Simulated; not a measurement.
# What other settings do to the phonons of SrMgBeAs2 (built on the sites of a database entry of SrMg2As2), part 3 of 3

Aim: a phonon run on SrMgBeAs2 (built on the sites of a database entry of SrMg2As2) at the usual settings, then tests of other inputs against it.

DFT PBEsol, scalar-relativistic, plane waves, PAW.

So far, highest frequency on the path or at a solved wavevector (cm⁻¹): step 3 (the dispersion) 396.

The structure was built from a prototype and need not be the compound's stable phase.

## (5) Test: Methfessel-Paxton smearing 0.05 eV

The change under test: Methfessel-Paxton smearing 0.05 eV. Smearing changes how the states near the Fermi level or the gap screen a displacement. Against the base run the input also has a 2×2×2 q mesh and no typed dielectric and Born tensors.

input.yaml reads:

```yaml
crystal:
  lattice:
    - [4.1909592566, -2.8317e-06, 0.0]
    - [-2.095477176, 3.6294785983, 0.0]
    - [0.0, 0.0, 7.1629069033]
  atoms:
    - { symbol: Sr, position: [0.0, 0.0, 0.0043943886] }
    - { symbol: Be, position: [0.6666666667, 0.3333333333, 0.3805782138] }
    - { symbol: Mg, position: [0.3333333333, 0.6666666667, 0.6212977476] }
    - { symbol: As, position: [0.3333333333, 0.6666666667, 0.268369419] }
    - { symbol: As, position: [0.6666666667, 0.3333333333, 0.725360231] }
kpoints:
  mp_grid: { grid: [6, 6, 4] }
hamiltonian:
  xc: pbesol
scf:
  occupations: { method: methfessel_paxton, width: 0.05 }
output:
  eigenvalues: true
phonons:
  method: dfpt
  qmesh: [2, 2, 2]
  temperatures: { t_max: 1000, t_step: 50 }
  qpath:
    path:
      - [[0.0, 0.0, 0.0], [0.5, 0.0, 0.0], [0.33333333, 0.33333333, 0.0], [0.0, 0.0, 0.0], [0.0, 0.0, 0.5], [0.5, 0.0, 0.5], [0.33333333, 0.33333333, 0.5], [0.0, 0.0, 0.5]]
      - [[0.5, 0.0, 0.5], [0.5, 0.0, 0.0]]
      - [[0.33333333, 0.33333333, 0.5], [0.33333333, 0.33333333, 0.0]]
    npoints: 10
```

On the command line:

```console
$ dft run input.yaml --threads 8 --pin off --max-ram 14336MiB --backend cpu --events-out ev --progress --plain --runs-dir out
```

Numbers of over 12 decimals in the logs are rounded to 6 here.

What it wrote:

```text
[...]
Crystal: 5 atoms, lattice volume = 108.955 Å³
Basis set: ecut = 420 eV, 2057 PW (Γ), exchange–correlation on 60×60×96 points (8 copies of the dense FFT grid, shifted against one another)
Bands: 32, of which v1, the nominal top of the filled ones, is band 26 counted from 1 (25 counted from 0)
Symmetry: 6 space group operations
k-points: 24 of 144 (time reversal used)
[...]
SCF iter   1: F=—  HF=-15124.125378 eV  |F-HF|=—  |Δ(HF+E_count)|=         —  Δρ=2.18e-3  dr2=6.59e-3  ethr=1.77e-3  ⟨swp⟩=10.0  Hψ=3984  notcnv=0
[...]
SCF iter  11: F=-15124.124330 eV  HF=-15124.124330 eV  |F-HF|=1.82e-12  |Δ(HF+E_count)|=  4.73e-11  S|Δr|=    0.00e0  Δρ=3.74e-8  dr2=1.79e-12  ethr=1.00e-12  ⟨swp⟩=10.9  Hψ=4430  notcnv=0
SCF 1 converged in 11 iterations: F = -15124.124330 eV  dr2 = 1.79e-12
[...]
iter 1 solved again at ethr=1.04e-6 eV; its pass at ethr=3.10e-3 eV (dr2=5.39e-4 eV) is discarded
SCF iter   1: F=—  HF=-15124.124330 eV  |F-HF|=—  |Δ(HF+E_count)|=         —  Δρ=3.24e-6  dr2=1.10e-8  ethr=1.04e-6  ⟨swp⟩=3.2  Hψ=5916  notcnv=0
eigensolver tolerance schedule: the retry pair's looser diagonalisation over-reported the residual by 48901.65 of it (diagonalisation noise at an unbounded share of the residual, at the tolerance the schedule requests for it); recorded, not acted on — ethr = c·dr2/N_el stays at c = 1.0e-1
[...]
SCF iter   2: F=—  HF=-15124.124330 eV  |F-HF|=—  |Δ(HF+E_count)|=   1.88e-7  S|Δr|=    0.00e0  Δρ=1.74e-6  dr2=4.66e-9  ethr=2.12e-11  ⟨swp⟩=4.1  Hψ=2388  notcnv=0
[...]
SCF iter   9: F=-15124.124330 eV  HF=-15124.124330 eV  |F-HF|=5.46e-12  |Δ(HF+E_count)|=  3.64e-12  S|Δr|=    0.00e0  Δρ=7.30e-8  dr2=5.71e-12  ethr=1.00e-12  ⟨swp⟩=2.6  Hψ=1432  notcnv=0
SCF 2 converged in 9 iterations: F = -15124.124330 eV  dr2 = 5.71e-12
k-points: 47 of 144 (irreducible under 2 space group operations, time reversal used)
[...]
SCF iter   6: F=-15124.124330 eV  HF=-15124.124330 eV  |F-HF|=6.37e-11  |Δ(HF+E_count)|=  2.18e-11  Δρ=3.66e-7  dr2=9.72e-11  ethr=1.00e-12  ⟨swp⟩=10.9  Hψ=6110  notcnv=0
SCF 3 converged in 6 iterations: F = -15124.124330 eV  dr2 = 9.72e-11
[...]
Bands: 27, of which v1, the nominal top of the filled ones, is band 26 counted from 1 (25 counted from 0)
k-points: 165 of 600 (irreducible under 2 space group operations, time reversal used)
[...]
Eigensolver: Dense (165 Hₖ)
SCF iter   1: F=—  HF=-15124.115646 eV  |F-HF|=—  |Δ(HF+E_count)|=         —  Δρ=1.86e-4  dr2=5.06e-5  ethr=1.00e-1
[...]
SCF iter   5: F=-15124.115638 eV  HF=-15124.115638 eV  |F-HF|=2.03e-9  |Δ(HF+E_count)|=   4.86e-8  Δρ=2.02e-6  dr2=8.81e-9  ethr=3.60e-10
SCF 1 converged in 5 iterations: F = -15124.115638 eV  dr2 = 8.81e-9
[...]
WARN: eigensolver did not converge (k=13): 1 band(s) unlocked after 20 sweeps at ethr=1.80e-12 eV (storage-precision floor; scheduled 1.00e-12 eV) (lowest unlocked band 31, counted from 0; max residual 5.59e-6 eV among the unlocked bands, 5.59e-6 eV over every band; other slots of this pass that fall short are told together in one closing line; warning suppressed until the next SCF loop or pass starts)
[...]
SCF converged after 11 iterations
Stability not checked: this state was not tested for a lower state beside it, because cold or Methfessel-Paxton smearing, or corrected tetrahedra, fill the levels in a way that the test cannot read (fill_not_monotonic; see scf.lower_state_search)
Free energy (F): -15124.124330 eV
[...]
Internal energy: -15124.124330 eV  (E = F + TS)
E sigma→0 (E₀):  -15124.124330 eV
Fermi energy:    8.320690 eV
Step filling:    the computed levels leave a gap of 0.9852 eV = 19.7 smearing widths at the electron count; against every level under it full and every level over it empty, smearing changes F+E_penalty+E_count by +3.36e-43 meV and its σ→0 estimate by -1.60e-41 meV
[...]
--- Band table (eV; the first three rows and the last of 24) ---
  k-point 0: bands = [... 22 lower, 6.5831, 7.6110, 7.8286, 7.8286, 9.3285, 9.9151, 10.5196, 10.8087, ... 2 higher]
  k-point 1: bands = [... 22 lower, 6.7062, 6.7062, 7.5656, 7.5656, 9.5700, 10.3647, 10.9152, 10.9152, ... 2 higher]
  k-point 2: bands = [... 22 lower, 6.9714, 6.9714, 7.1812, 7.1812, 9.5960, 10.4616, 10.8662, 10.8662, ... 2 higher]
  k-point 23: bands = [... 22 lower, 4.5359, 5.2772, 5.9681, 6.2768, 10.1566, 10.4306, 12.0982, 12.5742, ... 2 higher]
[...]
ASR residual: 1.034e-4 → 0.000e0 eV/Å²; symmetrization residual: 4.096e-6 eV/Å²
  ASR residual per site (eV/Å²): 1.34e-5 1.03e-4 2.39e-5 1.05e-5 3.96e-6
[...]
Unit cell's response to a homogeneous field: 3 representative field directions (Σ response iterations 15)
  ε∞ (high-frequency dielectric tensor):
        9.513540     0.000000     0.000000
        0.000000     9.513540    -0.000000
        0.000000    -0.000000     9.487466
  ε⁰ (static dielectric tensor): not given — the deck does not say what the cell's rigid motions are, and on a molecule in a box or a wire the rigid rotations would enter the sum over the modes at Γ. For a crystal or a slab, whose only rigid motions are the translations, set phonons.rigid_motions: translations.
  Born effective charges Z* (e; rows j = field, columns β = displacement):
    site 0:
         2.16614   -0.00000   -0.00000
         0.00000    2.16614   -0.00000
        -0.00000   -0.00000    3.11643
    site 1:
         1.63414    0.00000    0.00000
         0.00000    1.63414   -0.00000
         0.00000   -0.00000    1.40910
    site 2:
         1.67071   -0.00000    0.00000
        -0.00000    1.67071   -0.00000
         0.00000   -0.00000    1.41673
    site 3:
        -2.83212   -0.00000    0.00000
        -0.00000   -2.83212    0.00000
         0.00000    0.00000   -2.75050
    site 4:
        -2.63887    0.00000   -0.00000
         0.00000   -2.63887    0.00000
         0.00000    0.00000   -3.19176
  Z* charge neutrality: 1.079e-2 e pre-enforcement
  solved inside a basis spanned on the 6×6×4 k-mesh, on 10×10×6 k-points, its susceptibility summed on 14×14×8: ε∞ is read to err by 4.2e-2, Z* by 3.0e-2 e; Z* is corrected for what the basis lacks
  optical modes at Γ without the LO–TO term, one row a degenerate level:
      ω (cm⁻¹)  modes    IR ((D/Å)²/amu)
         94.57      2             0.0786
        125.48      2             3.7215
        148.83      1             6.8550
        178.97      1             0.1878
        281.72      2            23.6829
        306.27      1             0.2972
        315.67      2             3.1877
        372.40      1             7.6720
  optical modes at Γ + LO–TO along q̂ = [1.0000, 0.0000, 0.0000]:
      ω (cm⁻¹)  modes    IR ((D/Å)²/amu)
         94.57      1             0.0393
         94.79      1             0.0103
        125.48      1             1.8607
        135.72      1             0.8946
        148.83      1             6.8550
        178.97      1             0.1878
        281.72      1            11.8415
        306.27      1             0.2972
        307.57      1             2.0756
        315.67      1             1.5939
        336.54      1            12.3548
        372.40      1             7.6720
  optical modes at Γ + LO–TO along q̂ = [0.0000, 1.0000, 0.0000]:
      ω (cm⁻¹)  modes    IR ((D/Å)²/amu)
         94.57      1             0.0393
         94.79      1             0.0103
[...]
307.57      1             2.0756
        315.67      1             1.5939
        336.54      1            12.3548
        372.40      1             7.6720
  optical modes at Γ + LO–TO along q̂ = [0.0000, 0.0000, 1.0000]:
      ω (cm⁻¹)  modes    IR ((D/Å)²/amu)
         94.57      2             0.0786
        125.48      2             3.7215
        176.38      1             0.7612
        188.58      1             4.3554
        281.72      2            23.6829
        307.14      1             0.2218
        315.67      2             3.1877
        395.77      1             9.6737
--- Phonons (arbitrary-q DFPT): 4 irreducible q on the 2×2×2 mesh ---
[...]
interpolated dispersion: 94 rows × 15 modes
[...]
```

Elapsed: 2.4 min, on 8 threads of Intel Xeon Platinum 8375C at 2.90GHz (Ice Lake), shared host; peak memory 1.9 GiB.

This step gave:

```yaml
sum_rule_residual_before_enforcement: 1.03e-4 eV/Å²
mean_frequency: 196 cm⁻¹
debye_temperature_second_moment: 409 K
logarithmic_mean_frequency: 169.3 cm⁻¹
zero_point_energy_per_atom: 36.44 meV
heat_capacity_at_300_k: 22.84 J/(mol atoms K)
vibrational_entropy_at_300_k: 31.25 J/(mol atoms K)
edges_of_the_widest_gap_between_branches_on_path_and_mesh: 197.2, 241.3 cm⁻¹
```

Frequencies (cm⁻¹) solved at each irreducible wavevector; negative means imaginary. Frequencies by wavevector, by row:

```tsv
q in reciprocal lattice units	star	mode 1	mode 2	mode 3	mode 4	mode 13	mode 14	mode 15
0 0 0	1	0	0	0	94.6	315.7	315.7	372.4
0 0 -0.5	1	53	53	76.1	76.1	315.3	315.3	395
0 -0.5 0	3	72.1	93.6	95.2	106.2	313.3	335.2	377.9
0 -0.5 -0.5	3	75.2	79.7	89.2	98.7	313.1	339.2	389.3
```

Without the LO-TO term. Patterns of degenerate modes are one choice out of their space. Modes at Γ, with each element's share of the kinetic energy:

```tsv
mode	frequency (cm⁻¹)	symmetry	Sr %	Be %	Mg %	As %
1	0.0	acoustic	32	3	9	55
2	0.0	acoustic	32	3	9	55
3	0.0	acoustic	32	3	9	55
4	94.6	E	6	0	15	79
5	94.6	E	6	0	15	79
6	125.5	E	61	3	1	35
7	125.5	E	61	3	1	35
8	148.8	A1	53	0	0	47
9	179.0	A1	12	0	6	81
10	281.7	E	0	86	3	10
11	281.7	E	0	86	3	10
12	306.3	A1	0	21	70	9
13	315.7	E	0	7	72	21
14	315.7	E	0	7	72	21
15	372.4	A1	3	75	14	8
```

With Methfessel-Paxton smearing 0.05 eV the modes at Γ move by less than 0.1 cm⁻¹. The gap is many times the width, so the smearing changes the occupations by next to nothing.

## (6) Summary of results

| Item | Value |
| --- | --- |
| highest optical mode at the zone centre (no LO-TO term), base | 372 cm⁻¹ |
| lowest optical zone-centre mode, base | 94.6 cm⁻¹ |
| highest optical mode at the zone centre (no LO-TO term), Methfessel-Paxton smearing 0.05 eV | 372 cm⁻¹ |
| lowest optical zone-centre mode, Methfessel-Paxton smearing 0.05 eV | 94.6 cm⁻¹ |

What this shows: Of the tests that ran, the largest move (53.9 cm⁻¹) comes with the unrelaxed cell. With the unrelaxed cell the modes at Γ move by up to 53.9 cm⁻¹, and the result is not to be trusted. With Methfessel-Paxton smearing 0.05 eV the modes at Γ move by less than 0.1 cm⁻¹. The gap is many times the width, so the smearing changes the occupations by next to nothing. With the field response the log warns that the k mesh is coarse for the force constants too, so the frequencies may not be converged. The program warns that the interpolation holds no quadrupole term, so branches close to Γ can be off in this crystal. The starting cell was built on a prototype and not taken from a measurement, so the phase need not exist. These are harmonic frequencies at zero temperature: anharmonic shifts, linewidths and thermal expansion are left out.

[Logs are printed without paths, hosts, clocks, repeated set-up lines and the standing remarks that a program may print on its own settings, such as how far it seeks lower states.]

[Hosts, paths, dates, database ids (printed as entryN), source tags and the programs' standing remarks are cut or masked in the printed files.]
